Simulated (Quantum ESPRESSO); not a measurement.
# The (001) face of hcp Ti (7-atom slab): surface electronic structure, part 2 of 4

Aim: the bands that angle-resolved photoemission would see on the (001) face of hcp Ti (7-atom slab), and the vacuum level.

Quantum ESPRESSO 7.5; DFT, PBEsol, plane waves, ultrasoft GBRV pseudopotentials, scalar-relativistic.

So far: Starting point; Relaxation.

### 3. Self-consistent run

The self-consistent run comes first.

The input, scf.in:

```
&control
  calculation = 'scf'
  prefix = 'pes'
  outdir = './tmp'
  pseudo_dir = './pp'
  tprnfor = .true.
/
&system
  ibrav = 0
  nat = 7
  ntyp = 1
  ecutwfc = 40.0
  ecutrho = 200.0
  occupations = 'smearing'
  nbnd = 50
  smearing = 'fd'
  degauss = 0.00367
/
&electrons
  conv_thr = 4.2e-08
  mixing_beta = 0.3
  electron_maxstep = 120
  mixing_mode = 'local-TF'
/
ATOMIC_SPECIES
Ti 47.8670 ti_pbesol_v1.4.uspp.F.UPF
CELL_PARAMETERS angstrom
 2.951000090 0.000000000 0.000000000
 1.475500050 2.555639860 0.000000000
 0.000000000 0.000000000 28.049713310
ATOMIC_POSITIONS crystal
Ti 0.000000000 0.000000000 0.741143250
Ti 0.666666670 0.666666670 0.665890490
Ti 0.000000000 0.000000000 0.583481020
Ti 0.666666670 0.666666670 0.500000000
Ti 0.000000000 0.000000000 0.416518980
Ti 0.666666670 0.666666670 0.334109510
Ti 0.000000000 0.000000000 0.258856750
K_POINTS automatic
18 18 1 0 0 0
```

Command:

```console
$ OMP_NUM_THREADS=1 mpirun -n 4 pw.x -nk 4 -in scf.in > scf.out
```

Log:

```text
[banner, memory and clock lines left out]
Program PWSCF v.7.5 starts

          URL

     Message from routine setup:
     using ibrav=0 with symmetry is DISCOURAGED, use correct ibrav instead

     G-vector sticks info

     bravais-lattice index     =            0
     lattice parameter (alat)  =       5.5766  a.u.
     unit-cell volume          =    1427.5585 (a.u.)^3
     number of atoms/cell      =            7
     number of atomic types    =            1
     number of electrons       =        84.00
     number of Kohn-Sham states=           50
     kinetic-energy cutoff     =      40.0000  Ry
     charge density cutoff     =     200.0000  Ry
     scf convergence threshold =      4.2E-08
     mixing beta               =       0.3000
     number of iterations used =            8  local-TF  mixing
     Exchange-correlation= SLA  PW   PSX  PSC
                           (   1   4  10   8   0   0   0)

     celldm(1)=   5.576582  celldm(2)=   0.000000  celldm(3)=   0.000000
     celldm(4)=   0.000000  celldm(5)=   0.000000  celldm(6)=   0.000000

     crystal axes: (cart. coord. in units of alat)
               a(1) = (   1.000000   0.000000   0.000000 )
               a(2) = (   0.500000   0.866025   0.000000 )
               a(3) = (   0.000000   0.000000   9.505155 )

     reciprocal axes: (cart. coord. in units 2 pi/alat)
               b(1) = (  1.000000 -0.577351  0.000000 )
               b(2) = (  0.000000  1.154701  0.000000 )
               b(3) = (  0.000000  0.000000  0.105206 )

     PseudoPot. # 1 for Ti read from file:
     ./pp/ti_pbesol_v1.4.uspp.F.UPF
     Pseudo is Ultrasoft + core correction, Zval = 12.0
     Generated by new atomic code, or converted to UPF format
     Using radial grid of  851 points,  6 beta functions with:
                l(1) =   0
                l(2) =   0
                l(3) =   1
                l(4) =   1
                l(5) =   2
                l(6) =   2
     Q(r) pseudized with  6 coefficients,  rinner =    1.000   1.000   1.000
                                                       1.000   1.000

     atomic species   valence    mass     pseudopotential
     Ti               12.00    47.86700     Ti( 1.00)

     12 Sym. Ops. (no inversion) found

   Cartesian axes

     site n.     atom                  positions (alat units)
         1        Ti     tau(   1) = (   0.0000000   0.0000000   7.0446815  )
         2        Ti     tau(   2) = (   1.0000000   0.5773500   6.3293923  )
         3        Ti     tau(   3) = (   0.0000000   0.0000000   5.5460775  )
         4        Ti     tau(   4) = (   1.0000000   0.5773500   4.7525775  )
         5        Ti     tau(   5) = (   0.0000000   0.0000000   3.9590775  )
         6        Ti     tau(   6) = (   1.0000000   0.5773500   3.1757627  )
         7        Ti     tau(   7) = (   0.0000000   0.0000000   2.4604735  )

     number of k points=    37  Fermi-Dirac smearing, width (Ry)=  0.0037
                       cart. coord. in units 2pi/alat
        k(    1) = (   0.0000000   0.0000000   0.0000000), wk =   0.0061728
        k(    2) = (   0.0000000   0.0641501   0.0000000), wk =   0.0370370
        k(    3) = (   0.0000000   0.1283001   0.0000000), wk =   0.0370370
        k(    4) = (   0.0000000   0.1924502   0.0000000), wk =   0.0370370
        k(    5) = (   0.0000000   0.2566002   0.0000000), wk =   0.0370370
        k(    6) = (   0.0000000   0.3207503   0.0000000), wk =   0.0370370
        k(    7) = (   0.0000000   0.3849004   0.0000000), wk =   0.0370370
        k(    8) = (   0.0000000   0.4490504   0.0000000), wk =   0.0370370
        k(    9) = (   0.0000000   0.5132005   0.0000000), wk =   0.0370370
        k(   10) = (   0.0000000  -0.5773505   0.0000000), wk =   0.0185185
        k(   11) = (   0.0555556   0.0962251   0.0000000), wk =   0.0370370
        k(   12) = (   0.0555556   0.1603751   0.0000000), wk =   0.0740741
        k(   13) = (   0.0555556   0.2245252   0.0000000), wk =   0.0740741
        k(   14) = (   0.0555556   0.2886753   0.0000000), wk =   0.0740741
        k(   15) = (   0.0555556   0.3528253   0.0000000), wk =   0.0740741
        k(   16) = (   0.0555556   0.4169754   0.0000000), wk =   0.0740741
[...]
k(   30) = (   0.1666667  -0.6094256   0.0000000), wk =   0.0740741
        k(   31) = (   0.2222222   0.3849004   0.0000000), wk =   0.0370370
        k(   32) = (   0.2222222  -0.7056507   0.0000000), wk =   0.0740741
        k(   33) = (   0.2222222  -0.6415006   0.0000000), wk =   0.0740741
        k(   34) = (   0.2222222  -0.5773505   0.0000000), wk =   0.0370370
        k(   35) = (   0.2777778  -0.6735756   0.0000000), wk =   0.0370370
        k(   36) = (   0.2777778  -0.6094256   0.0000000), wk =   0.0740741
        k(   37) = (   0.3333333  -0.5773505   0.0000000), wk =   0.0123457

     Dense  grid:    68387 G-vectors     FFT dimensions: (  25,  25, 240)

     Smooth grid:    48921 G-vectors     FFT dimensions: (  24,  24, 216)

     Check: negative core charge=   -0.000005

     Initial potential from superposition of free atoms

     starting charge      76.9997, renormalised to      84.0000

     negative rho (up, down):  1.529E-02 0.000E+00
     Starting wfcs are   70 randomized atomic wfcs

     per-process dynamical memory:    97.1 Mb

     Self-consistent Calculation

     iteration #  1     ecut=    40.00 Ry     beta= 0.30
     Davidson diagonalization with overlap
     ethr =  1.00E-02,  avg # of iterations =  5.5

     negative rho (up, down):  1.669E-02 0.000E+00

     total energy              =    -834.59421232 Ry
     estimated scf accuracy    <       4.50348027 Ry

     iteration #  2     ecut=    40.00 Ry     beta= 0.30
     Davidson diagonalization with overlap
     ethr =  5.36E-03,  avg # of iterations =  1.7

     negative rho (up, down):  2.782E-02 0.000E+00

     total energy              =    -833.10304246 Ry
     estimated scf accuracy    <       2.50434571 Ry

     iteration #  3     ecut=    40.00 Ry     beta= 0.30
     Davidson diagonalization with overlap
     ethr =  2.98E-03,  avg # of iterations =  3.2

     negative rho (up, down):  2.333E-02 0.000E+00

     total energy              =    -833.80085462 Ry
     estimated scf accuracy    <       0.38001011 Ry

     iteration #  4     ecut=    40.00 Ry     beta= 0.30
     Davidson diagonalization with overlap
     ethr =  4.52E-04,  avg # of iterations =  2.9

     negative rho (up, down):  2.341E-02 0.000E+00

     total energy              =    -833.85983395 Ry
     estimated scf accuracy    <       0.03013449 Ry

[...]
ethr =  1.86E-09,  avg # of iterations =  2.2

     negative rho (up, down):  8.349E-03 0.000E+00

     total energy              =    -833.86812633 Ry
     estimated scf accuracy    <       0.00000031 Ry

     iteration # 21     ecut=    40.00 Ry     beta= 0.30
     Davidson diagonalization with overlap
     ethr =  3.68E-10,  avg # of iterations =  4.7

     negative rho (up, down):  8.332E-03 0.000E+00

     total energy              =    -833.86812638 Ry
     estimated scf accuracy    <       0.00000012 Ry

     iteration # 22     ecut=    40.00 Ry     beta= 0.30
     Davidson diagonalization with overlap
     ethr =  1.38E-10,  avg # of iterations =  4.6

     negative rho (up, down):  8.330E-03 0.000E+00

     total energy              =    -833.86812638 Ry
     estimated scf accuracy    <       0.00000027 Ry

     iteration # 23     ecut=    40.00 Ry     beta= 0.30
     Davidson diagonalization with overlap
     ethr =  1.38E-10,  avg # of iterations =  3.2

     negative rho (up, down):  8.327E-03 0.000E+00

     End of self-consistent calculation

          k = 0.0000 0.0000 0.0000 (  6131 PWs)   bands (ev):

   -50.7867 -50.7860 -50.7628 -50.6874 -50.6608 -50.5189 -50.5185 -27.4646
   -27.4288 -27.3366 -27.1423 -26.9549 -26.8551 -26.8551 -26.8549 -26.8549
   -26.8297 -26.8297 -26.7650 -26.7650 -26.7477 -26.7477 -26.7213 -26.6953
   -26.6310 -26.6310 -26.6307 -26.6307  -0.1943   0.2053   0.8487   1.6329
     2.3576   2.8637   3.1080   5.6291   5.6883   6.0455   6.1728   6.3883
     6.3885   6.4288   6.4289   6.4402   6.4403   6.5024   6.5028   6.5623
     6.5889   6.6295

          k = 0.0000 0.0642 0.0000 (  6157 PWs)   bands (ev):

   -50.7840 -50.7834 -50.7602 -50.6852 -50.6591 -50.5175 -50.5170 -27.4584
   -27.4240 -27.3343 -27.1440 -26.9620 -26.8730 -26.8689 -26.8591 -26.8588
   -26.8417 -26.8337 -26.7766 -26.7686 -26.7684 -26.7503 -26.7115 -26.6936
   -26.6425 -26.6423 -26.6333 -26.6330  -0.1089   0.2888   0.9290   1.7099
     2.4330   2.9370   3.1777   5.5857   5.6555   5.9468   6.1120   6.2978
     6.3012   6.3891   6.4028   6.4340   6.4679   6.4944   6.5499   6.5616
     6.5752   6.6812

          k = 0.0000 0.1283 0.0000 (  6147 PWs)   bands (ev):

   -50.7764 -50.7759 -50.7527 -50.6788 -50.6543 -50.5133 -50.5129 -27.4404
   -27.4104 -27.3279 -27.1501 -26.9869 -26.9211 -26.9047 -26.8756 -26.8704
   -26.8701 -26.8450 -26.8126 -26.8074 -26.7781 -26.7578 -26.7033 -26.6925
   -26.6749 -26.6736 -26.6400 -26.6396   0.1423   0.5335   1.1631   1.9326
[...]
6.6485   6.6801

          k = 0.0000 0.1925 0.0000 (  6136 PWs)   bands (ev):

[...]
6.7753   6.8325

          k = 0.0000 0.2566 0.0000 (  6126 PWs)   bands (ev):

[...]
6.7529   6.7934

          k = 0.0000 0.3208 0.0000 (  6098 PWs)   bands (ev):

[...]
6.6999   6.7678

          k = 0.0000 0.3849 0.0000 (  6092 PWs)   bands (ev):

[...]
6.7489   6.8231

          k = 0.0000 0.4491 0.0000 (  6086 PWs)   bands (ev):

[...]
6.9188   6.9363

          k = 0.0000 0.5132 0.0000 (  6084 PWs)   bands (ev):

[...]
6.9814   7.0693

          k = 0.0000-0.5774 0.0000 (  6096 PWs)   bands (ev):

[...]
7.0079   7.1340

          k = 0.0556 0.0962 0.0000 (  6153 PWs)   bands (ev):

[...]
6.6399   6.6607

          k = 0.0556 0.1604 0.0000 (  6135 PWs)   bands (ev):

[...]
6.7629   6.8049

          k = 0.0556 0.2245 0.0000 (  6136 PWs)   bands (ev):

[...]
6.8133   6.8467

          k = 0.0556 0.2887 0.0000 (  6125 PWs)   bands (ev):

[...]
6.7986   6.8204

          k = 0.0556 0.3528 0.0000 (  6091 PWs)   bands (ev):

[...]
6.7095   6.7894

          k = 0.0556 0.4170 0.0000 (  6066 PWs)   bands (ev):

[...]
k = 0.0556 0.4811 0.0000 (  6080 PWs)   bands (ev):

[...]
k = 0.0556-0.6094 0.0000 (  6081 PWs)   bands (ev):

[...]
k = 0.1111 0.1925 0.0000 (  6145 PWs)   bands (ev):

[...]
k = 0.1111 0.2566 0.0000 (  6137 PWs)   bands (ev):

[...]
k = 0.1111 0.3208 0.0000 (  6110 PWs)   bands (ev):

[...]
k = 0.1111 0.3849 0.0000 (  6085 PWs)   bands (ev):

[...]
k = 0.1111 0.4491 0.0000 (  6087 PWs)   bands (ev):

[...]
k = 0.1111-0.6415 0.0000 (  6084 PWs)   bands (ev):

[...]
k = 0.1111-0.5774 0.0000 (  6084 PWs)   bands (ev):

[...]
k = 0.1667 0.2887 0.0000 (  6107 PWs)   bands (ev):

[...]
k = 0.1667 0.3528 0.0000 (  6092 PWs)   bands (ev):

[...]
k = 0.1667 0.4170 0.0000 (  6087 PWs)   bands (ev):

[...]
k = 0.1667-0.6736 0.0000 (  6071 PWs)   bands (ev):

[...]
k = 0.1667-0.6094 0.0000 (  6068 PWs)   bands (ev):

[...]
6.6841   6.6996

          k = 0.2222 0.3849 0.0000 (  6068 PWs)   bands (ev):

[...]
6.6620   6.7242

          k = 0.2222-0.7057 0.0000 (  6072 PWs)   bands (ev):

[...]
6.5250   6.5662

          k = 0.2222-0.6415 0.0000 (  6082 PWs)   bands (ev):

[...]
6.4373   6.4573

          k = 0.2222-0.5774 0.0000 (  6072 PWs)   bands (ev):

[...]
6.4336   6.4397

          k = 0.2778-0.6736 0.0000 (  6082 PWs)   bands (ev):

[...]
6.3611   6.4012

          k = 0.2778-0.6094 0.0000 (  6072 PWs)   bands (ev):

[...]
4.3226   4.3781   4.4909   4.5416   4.5995   4.7470   4.8322   5.0756
     5.1872   5.5878   5.7388   5.8089   5.9449   5.9839   6.0206   6.0702
     6.2489   6.2769

          k = 0.3333-0.5774 0.0000 (  6060 PWs)   bands (ev):

   -50.6868 -50.6868 -50.6586 -50.6026 -50.6026 -50.4669 -50.4669 -27.2953
   -27.2828 -27.2819 -27.2669 -27.2166 -27.2154 -27.2112 -27.2089 -27.1762
   -27.0916 -27.0846 -27.0583 -27.0298 -26.9669 -26.9600 -26.8965 -26.8936
   -26.8093 -26.7962 -26.7564 -26.7494   4.1278   4.1689   4.3631   4.4335
     4.4792   4.4901   4.5061   4.5964   4.5985   4.6120   4.6691   5.0282
     5.0764   5.6638   5.7821   5.8048   5.9496   5.9615   5.9633   6.0011
     6.1605   6.1827

     the Fermi energy is     5.8388 ev

!    total energy              =    -833.86812636 Ry
     estimated scf accuracy    <       0.00000003 Ry
     smearing contrib. (-TS)   =      -0.00580082 Ry
     internal energy E=F+TS    =    -833.86232554 Ry

     The total energy is F=E-TS. E is the sum of the following terms:
     one-electron contribution =   -5776.61120797 Ry
     hartree contribution      =    2892.91430988 Ry
     xc contribution           =    -124.94947878 Ry
     ewald contribution        =    2174.78405133 Ry

     convergence has been achieved in  23 iterations

     negative rho (up, down):  8.327E-03 0.000E+00

     Forces acting on atoms (cartesian axes, Ry/au):

     atom    1 type  1   force =     0.00000000    0.00000000   -0.00040933
     atom    2 type  1   force =     0.00000000   -0.00000000    0.00040620
     atom    3 type  1   force =     0.00000000    0.00000000   -0.01310355
     atom    4 type  1   force =    -0.00000000    0.00000000    0.00000000
     atom    5 type  1   force =     0.00000000    0.00000000    0.01310355
     atom    6 type  1   force =     0.00000000   -0.00000000   -0.00040620
     atom    7 type  1   force =     0.00000000    0.00000000    0.00040933

     Total force =     0.018549     Total SCF correction =     0.000449

     XML data file, charge density, pseudopotentials, collected wavefunctions

                                        0.00s GPU  (    1207 calls)
```

It took 2.9 min on 4 MPI ranks of Arm Neoverse V1, shared host.

Numbers from this step:

```yaml
free_energy: -11345.3538 eV
fermi_energy: 5.839 eV
```

### 4. Planar potential and vacuum level

pp.x writes the bare plus Hartree potential and average.x takes its planar mean, whose flat part in the vacuum is the vacuum level.

The input, pp.in:

```
&inputpp
  prefix = 'pes'
  outdir = './tmp'
  filplot = 'v.dat'
  plot_num = 11
/
```

The input, average.in:

```
1
v.dat
1.0
400
3
3.779
```

Command:

```console
$ OMP_NUM_THREADS=1 pp.x -in pp.in > pp.out
$ OMP_NUM_THREADS=1 average.x < average.in > average.out
```

Log:

```text
[banner, memory and clock lines left out]
Program POST-PROC v.7.5 starts

          URL

     ./tmp/pes.save/

     IMPORTANT: XC functional enforced from input :
     Exchange-correlation= PBESOL
                           (   1   4  10   8   0   0   0)
     Any further DFT definition will be discarded
     Please, verify this is what you really want

     G-vector sticks info

     Check: negative core charge=   -0.000005

     negative rho (up, down):  8.327E-03 0.000E+00

     Calling punch_plot, plot_num =  11
     Writing data to file  v.dat
     Message from routine chdens:
     namelist plot not found or invalid, exiting
```

Wall time 1.6 s (1 MPI rank).

This step gave:

* work function, upper face: 4.470 eV
* work function, lower face: 4.470 eV

The planar mean, electrostatic potential oscillates, so the rows of the table below give means over windows of 2.31 Å about each position, cut where the curve ends. Its maxima inside the range that stand out by 2 % of the span (Å: eV): 8.3: -1.64, 10.5: -0.486, 12.8: -0.284, 15.2: -0.284, 17.5: -0.486, 19.7: -1.64. Its minima: 7.2: -19.4, 9.4: -19.2, 11.7: -19.3, 14.0: -19.4, 16.3: -19.3, 18.7: -19.2, 20.8: -19.4.

From the Fermi level. Planar mean, electrostatic potential against z; means over each step:

| z (Å) | planar mean, electrostatic potential (eV) |
| --- | --- |
| 1.16 | 4.47 |
| 3.46 | 4.44 |
| 5.77 | 0.176 |
| 8.08 | -10.4 |
| 10.39 | -8.75 |
| 12.70 | -8.48 |
| 15.01 | -8.50 |
| 17.32 | -8.75 |
| 19.63 | -10.5 |
| 21.94 | -2.98 |
| 24.25 | 4.40 |
| 26.56 | 4.47 |

[end of part 2 of 4]

[Logs are printed without paths, hosts, clocks, repeated set-up lines and the standing remarks that a program may print on its own settings, such as how far it seeks lower states.]

[Hosts, paths, dates, database ids (printed as entryN), source tags and the programs' standing remarks are cut or masked in the printed files.]

[Maps of the electrostatic potential energy from the unnamed code leave out the sawtooth potential of an applied field or a dipole correction, so their vacuum need not be flat; work functions include it.]
